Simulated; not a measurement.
**Moving the knobs of a GW run on As (honeycomb bilayer)**

Aim: change settings of a G0W0 run on As (honeycomb bilayer) and see what moves.

Program: an electronic-structure code. Level of theory: G0W0 on PBE, plane waves, PAW; PAW set soft_1. Results are calculated unless marked as measured.

### Step 1. Set-up

The cell holds 4 atoms: 4 As. Its edges and angles: a = 3.614 Å, b = 3.614 Å, c = 34.100 Å, α = 90.0°, β = 90.0°, γ = 120.0°. Regions: layer 1 (As-hc), 2 atoms (2 As); layer 2 (As-hc), 2 atoms (2 As). Vacuum lies along c.

The structure was relaxed with PBE-D3(BJ). The runs that relaxed it are not among those shown. The Coulomb interaction is cut off across the vacuum.

### Step 2. The base run: 6×6×1 mesh, 568 empty bands, screening to 75 eV, PAW set soft_1 files

Now the one-shot GW correction: screening in the RPA, then the self-energy of the levels asked for. This step takes PAW set soft_1 files.

input.yaml

```yaml
crystal:
  lattice:
    - [3.614021696, 0.0, 0.0]
    - [-1.807010848, 3.1298345985, 0.0]
    - [0.0, 0.0, 34.1]
  atoms:
    - { symbol: As, position: [0.3333333333, 0.6666666667, 0.4606872782] }
    - { symbol: As, position: [0.6666666667, 0.3333333333, 0.4201710997] }
    - { symbol: As, position: [0.0, 0.0, 0.5798289003] }
    - { symbol: As, position: [0.6666666667, 0.3333333333, 0.5394617589] }
  periodic: [true, true, false]
kpoints:
  mp_grid: { grid: [6, 6, 1] }
hamiltonian:
  xc: pbe
  pseudopotentials: { kind: paw, paw: { folder: soft_1 } }
scf:
  occupations: { method: fixed }
  convergence: { dr2_threshold: 1.0e-10 }
gw:
  n_empty_bands: 568
  ecut_chi: 75.0
  qp_bands: [v2, c2]
  qp_kpoints: band_edges
  screening: { model: contour_deformation }
```

Started as:

```
$ dft run input.yaml --threads 4 --pin off --max-ram 17510MiB --backend cpu --events-out ev --progress --plain --runs-dir out
```

Numbers of over 12 decimals in the logs are rounded to 6 here.

The program printed:

```text
Engine: dft, aarch64-unknown-linux-gnu
Pseudopotentials: kind: paw
Pseudopotential: As, paw, valence charge 15, recommended cutoff 420 eV (normal), soft_1/As.paw
Functional definition: PBE
  parameter kappa = 0.804
  parameter beta = 0.066725
  exchange = pbe_x(kappa = kappa, mu = beta*pi^2/3)
  correlation = pbe_c(beta = beta)
Crystal: 4 atoms, lattice volume = 385.715 Å³
Basis set: ecut = 420 eV, 7433 PW (Γ)
Bands: 36, of which v1, the nominal top of the filled ones, is band 30 counted from 1 (29 counted from 0)
Symmetry: 6 space group operations
Space group: P3m1 (ITA 156), of the structure as read, at distance tolerance 7.3e-5 Å
k-points: 7 of 36 (time reversal used)
Non-local potential: As, projectors of the file, l = 0: 2, l = 1: 2, l = 2: 3, l = 3: 1
PAW form: soft (Blöchl's): semilocal exchange-correlation on the pseudo side does not see the compensation charge
PAW one-centre angular grid: As, 590 points (default); XC on 64 Gauss nodes
Initial density: superposition of atomic densities (neutral atoms: chi_scale 0, normalization atom)
Initial wavefunctions: pseudopotential atomic-orbital guess
Functional: x = pbe(κ = 0.804, μ = 0.219515), c = pbe(β = 0.066725)
iter 1 solved again at ethr=8.92e-4 eV; its pass at ethr=3.10e-3 eV (dr2=5.35e-1 eV) is discarded
SCF iter   1: F=—  HF=-19424.538475 eV  |F-HF|=—  |Δ(HF+E_count)|=         —  Δρ=1.32e-2  dr2=5.41e-1  ethr=8.92e-4  ⟨swp⟩=1.9  Hψ=1257  notcnv=0  defer=26
preconditioner: auto → Resta (q_TF=auto, 2.001 Å⁻¹)  ε∞=1.9  [insulator: Δε(μ)=0.678 eV  Ē_g=8.934 eV  n_scr=20 (ndim 8)  ℏωp=8.5 eV  f_vac=0.726  ε∞_Penn≈1.9  vacuum switching on, ρ_ref=5.8e-3 e/Å³]
SCF iter   2: F=—  HF=-19424.488137 eV  |F-HF|=—  |Δ(HF+E_count)|=   5.03e-2  Δρ=7.10e-3  dr2=2.21e-1  ethr=8.92e-4  ⟨swp⟩=2.9  Hψ=308  notcnv=0  defer=28
SCF iter   3: F=—  HF=-19424.578293 eV  |F-HF|=—  |Δ(HF+E_count)|=   9.02e-2  Δρ=4.73e-3  dr2=1.46e0  ethr=3.69e-4  ⟨swp⟩=4.4  Hψ=459  notcnv=0  defer=28  recentre
SCF iter   4: F=—  HF=-19424.473127 eV  |F-HF|=—  |Δ(HF+E_count)|=   1.05e-1  Δρ=1.25e-3  dr2=5.44e-2  ethr=3.69e-4  ⟨swp⟩=4.4  Hψ=370  notcnv=0  defer=28
SCF iter   5: F=—  HF=-19424.468142 eV  |F-HF|=—  |Δ(HF+E_count)|=   4.98e-3  Δρ=6.22e-4  dr2=1.49e-3  ethr=9.06e-5  ⟨swp⟩=3.0  Hψ=361  notcnv=0  defer=28
SCF iter   6: F=—  HF=-19424.468559 eV  |F-HF|=—  |Δ(HF+E_count)|=   4.17e-4  Δρ=2.12e-4  dr2=1.50e-4  ethr=2.48e-6  ⟨swp⟩=3.0  Hψ=352  notcnv=0  defer=28
SCF iter   7: F=—  HF=-19424.468660 eV  |F-HF|=—  |Δ(HF+E_count)|=   1.01e-4  Δρ=4.01e-5  dr2=7.81e-6  ethr=2.50e-7  ⟨swp⟩=3.0  Hψ=352  notcnv=0  defer=28
SCF iter   8: F=—  HF=-19424.468666 eV  |F-HF|=—  |Δ(HF+E_count)|=   6.33e-6  Δρ=1.37e-5  dr2=7.56e-7  ethr=1.30e-8  ⟨swp⟩=3.3  Hψ=427  notcnv=0  defer=28
[...]
k-point 1: bands = [... 26 lower, -6.3015, -6.2579, -5.9786, -4.7343, -3.1809, -2.8471, -1.5878 (-1.5878°), -1.2454 (-1.2454°), ... 2 higher]
  k-point 2: bands = [... 26 lower, -7.1474, -6.8303, -6.4706, -5.9410, -4.1155, -3.0224, -1.6309, -1.4100, ... 2 higher]
  k-point 6: bands = [... 26 lower, -8.1280, -7.5696, -7.3507, -6.7661, -3.6002, -3.2234, -1.4323, -0.5178, ... 2 higher]
  ° read free of the cell's end (the report's vacuum.weakly_bound_levels)
--- G₀W₀: contour deformation, 7 samples at zero and on the imaginary axis and 2 off it, 36 q-points, 568 empty bands' worth ---
  eigenvalues of the whole cell's RPA ε∞ on this k-mesh (on a slab, of 1 + 4πα/V) = 1.2226, 5.4533, 5.4533; static W/v taken at q = 0 is 0.376049
  band pass: the eigensolver left bands unlocked in 1 slot; of largest residual, k=6: 1 band unlocked, the lowest band 602 (counted from 1), max residual 7.00e-5 eV over all its bands; `*` marks the rows of those k-points, and any row can be off: every row's sums read bands of every k-point
  gw.qp_kpoints: band_edges: 5 of 7 stored k-points solved, in 1 pass; an edge of the gap read off the rows below is read off those points alone
    valence top: of the k-points left out ik 4 came nearest to being solved in a further pass, in band 30 (counted from 1, as in the quasiparticle table): it holds the edge there only if its correction is more favourable than any solved in that band by at least 0.618 eV; those differ by 0.119 eV
    conduction bottom: of the k-points left out ik 5 came nearest to being solved in a further pass, in band 31 (counted from 1, as in the quasiparticle table): it holds the edge there only if its correction is more favourable than any solved in that band by at least 1.071 eV; those differ by 0.268 eV
    ik  band        ε_KS         Σx   Σc(E_QP)       V_xc       Z   E_QP_lin       E_QP  E_QP is
     0    29     -5.3575   -16.3153     0.9913   -14.9614  0.7369    -5.7246    -5.7201  root
     0    30     -4.7912   -13.7074     0.3883   -13.0147  0.7345    -5.0977    -5.0955  root
     0    31     -3.5974   -10.4591    -3.4081   -14.3243  0.7462    -3.1340    -3.1403  root
     0    32     -2.4814   -10.5244    -3.6268   -14.5509  0.7340    -2.0746    -2.0818  root
     1    29     -5.9786   -16.1722     1.1958   -14.5868  0.7300    -6.3719    -6.3681  root
     1    30     -4.7343   -14.8345     0.6397   -13.8628  0.7314    -5.0690    -5.0663  root
     1    31     -3.1809    -9.4921    -3.4603   -13.3031  0.7342    -2.8269    -2.8303  root
     1    32     -2.8471    -9.1753    -3.4417   -12.9354  0.7359    -2.5253    -2.5288  root
[...]
3    29     -7.1476   -15.1391     1.7638   -12.9271  0.6991    -7.6036    -7.5958  root
     3    30     -6.6194   -15.1520     1.5080   -13.2207  0.7088    -7.0498    -7.0428  root
     3    31     -3.7179    -8.8743    -3.3391   -12.4809  0.7416    -3.4496    -3.4504  root
     3    32     -3.4609    -8.4148    -3.4165   -12.0654  0.7457    -3.2237    -3.2268  root
     6    29     -7.3507   -15.6160     2.0201   -13.1415  0.6878    -7.8130    -7.8051  root *
     6    30     -6.7661   -15.8219     1.6953   -13.7062  0.7078    -7.1937    -7.1865  root *
     6    31     -3.6002    -7.8323    -3.2814   -11.3033  0.7357    -3.4117    -3.4107  root *
     6    32     -3.2234    -8.1447    -3.3963   -11.7877  0.7369    -2.9755    -2.9768  root *
[key lines of the parts left out:]
SCF converged after 15 iterations
Free energy (F): -19424.468667 eV
Fermi energy:    -4.734271 eV
```

It took 11 min on 4 threads of Arm Neoverse V1, shared host; peak memory 7 GiB; 44 min of CPU time.

The column dr2 measures how far the density is from self-consistency, as an energy; F and HF (Harris–Foulkes) agree once it is small.

This step gave:

- bands summed: 598
- plane waves in the screening matrix: 607
- q-points in the mesh: 36
- G0W0 gap on the mesh: 1.199 eV
- k of the valence top: 0, 0.1667, 0
- k of the conduction bottom: 0, 0.3333, 0
- starting gap on the mesh: 0.6188 eV
- Z at the valence top: 0.7314
- Z at the conduction bottom: 0.7452
- least direct G0W0 gap on the computed points: 1.955 eV

The gap on the mesh goes from 0.62 eV to 1.20 eV, a correction of +0.58 eV. Between the two edge states, bare exchange in place of the xc potential would open the gap by 4.36 eV, and correlation takes back 3.78 eV.

### Step 3. Variant: wavefunction cutoff

input.yaml, the sections that differ from step 2:

```yaml
kpoints:
  mp_grid: { grid: [3, 3, 1] }
scf:
  occupations: { method: fixed }
gw:
  n_empty_bands: 875
  ecut_chi: 100
  qp_bands: [v2, c2]
  qp_kpoints: band_edges
  screening: { model: contour_deformation }
basis:
  ecutwfc: 700
# crystal, hamiltonian: as in step 2
```

The program printed:

```text
[... 8 set-up lines as in the run before ...]
Crystal: 4 atoms, lattice volume = 385.715 Å³
Basis set: ecut = 700 eV, 16245 PW (Γ)
Bands: 36, of which v1, the nominal top of the filled ones, is band 30 counted from 1 (29 counted from 0)
[... 2 set-up lines as in the run before ...]
k-points: 3 of 9 (time reversal used)
[... 6 set-up lines as in the run before ...]
iter 1 solved again at ethr=1.11e-3 eV; its pass at ethr=3.10e-3 eV (dr2=6.63e-1 eV) is discarded
SCF iter   1: F=—  HF=-19423.852500 eV  |F-HF|=—  |Δ(HF+E_count)|=         —  Δρ=1.41e-2  dr2=6.70e-1  ethr=1.11e-3  ⟨swp⟩=1.7  Hψ=533  notcnv=0  defer=10
preconditioner: auto → Resta (q_TF=auto, 2.001 Å⁻¹)  ε∞=1.9  [insulator: Δε(μ)=0.702 eV  Ē_g=8.821 eV  n_scr=20 (ndim 8)  ℏωp=8.5 eV  f_vac=0.726  ε∞_Penn≈1.9  vacuum switching on, ρ_ref=5.6e-3 e/Å³]
[...]
NSCF: frozen V_eff on 3 k-points
G₀W₀ screening: q 1/3
G₀W₀ screening: q 2/3
G₀W₀ screening: q 3/3
WARN: the run was ended behind the SCF: a stop after 2 completed screening wavevectors. The result of record stands; what else was asked for is given out only as far as it was finished by then, or is formed of that. The run will not end as completed
SCF converged after 10 iterations
Free energy (F): -19423.761566 eV
Harris-Foulkes:  -19423.761566 eV  (|F-HF|=5.03e-9)
Internal energy: -19423.761566 eV  (E = F + TS)
E sigma→0 (E₀):  -19423.761566 eV
Fermi energy:    -4.686810 eV
--- Per-component energies (eV) ---
  E_band       = -1820.214813
  E_kinetic    = 387.751930
  E_local      = -181211.296305  (includes V_loc(G=0)·N_el)
  E_nonlocal   = -1571.528033
  E_hartree    = 90658.782102
  E_xc         = -280.334988
  E_vxc        = -292.991167  (∫ρ·V_xc dr)
  E_paw        = -8053.841430  (= ΣΔE_a)
  E_vpaw       = -449.708187  (= ΣTr[D̂ρ^β])
  E_aug_tail   = 0.000020  (compensation charges beyond the density's cutoff)
  E_ewald      = 80646.705138
  E_smearing   = -0.000000  (= −TS)
  E_closure    = 0.000000  (closes the sum)
  Σ components = -19423.761566   (vs F -19423.761566, Δ=0.00e0)
--- Band table (eV) ---
  k-point 0: bands = [... 26 lower, -5.4284, -5.2102, -5.2102, -4.6868, -3.4719, -2.3571, -1.9883, -1.9883, ... 2 higher]
  k-point 1: bands = [... 26 lower, -7.0117, -6.6880, -6.3610, -5.8229, -3.9953, -2.8962, -1.5201, -1.2891, ... 2 higher]
  k-point 2: bands = [... 26 lower, -8.0127, -7.4634, -7.2210, -6.6487, -3.4879, -3.1006, -1.3269, -0.4217, ... 2 higher]
Error: SIGTERM received: cancelled by the caller after 2 completed screening wavevectors, in an analysis behind the self-consistent cycle: that cycle's result was reported, and what else the deck asks for behind it is given out only as far as it was finished by then, or is formed of that: a new run makes the rest, from the state that this one saved, where it saved one
```

Run time: 8.4 min. Hardware: 4 threads; peak memory 13 GiB.

Against the base:

```csv
setting,base,variant
mesh,6×6×1,3×3×1
empty bands,568,875
screening cutoff (eV),75.0,100
typed cutoff,-,700
```

The run was cut off at the time limit after its SCF cycle had converged; no result of it is taken.

The program's message: “Error: SIGTERM received: cancelled by the caller after 2 completed screening wavevectors, in an analysis behind the self-consistent cycle: that cycle's result was reported, and what else the deck asks …”

### Step 4. What came out

| Quantity | Value |
| --- | --- |
| base | 1.20 eV, 11 min |
| wavefunction cutoff | timeout, 8.4 min |

Wavefunction cutoff: the run ended as timeout. All runs here use a coarse mesh and modest cutoffs; they test settings and are not final values. The mesh in the plane is coarse for a sheet; gap and any exciton binding can still move on denser ones. The many-body steps are scalar-relativistic: spin-orbit coupling is not in them.

[Paths, hosts, dates, memory and timing lines, banners, echoed tables and standing remarks are left out of the program output.]

[Logs are printed without paths, hosts, clocks, repeated set-up lines and the standing remarks that a program may print on its own settings, such as how far it seeks lower states.]

[Runs of the session that timed out or met a known fault of the program may be left out.]

[Cells called generated may have been cut or substituted from an entry of the Crystallography Open Database or the Materials Project.]

[Hosts, paths, dates, database ids (printed as entryN), source tags and the programs' standing remarks are cut or masked in the printed files.]
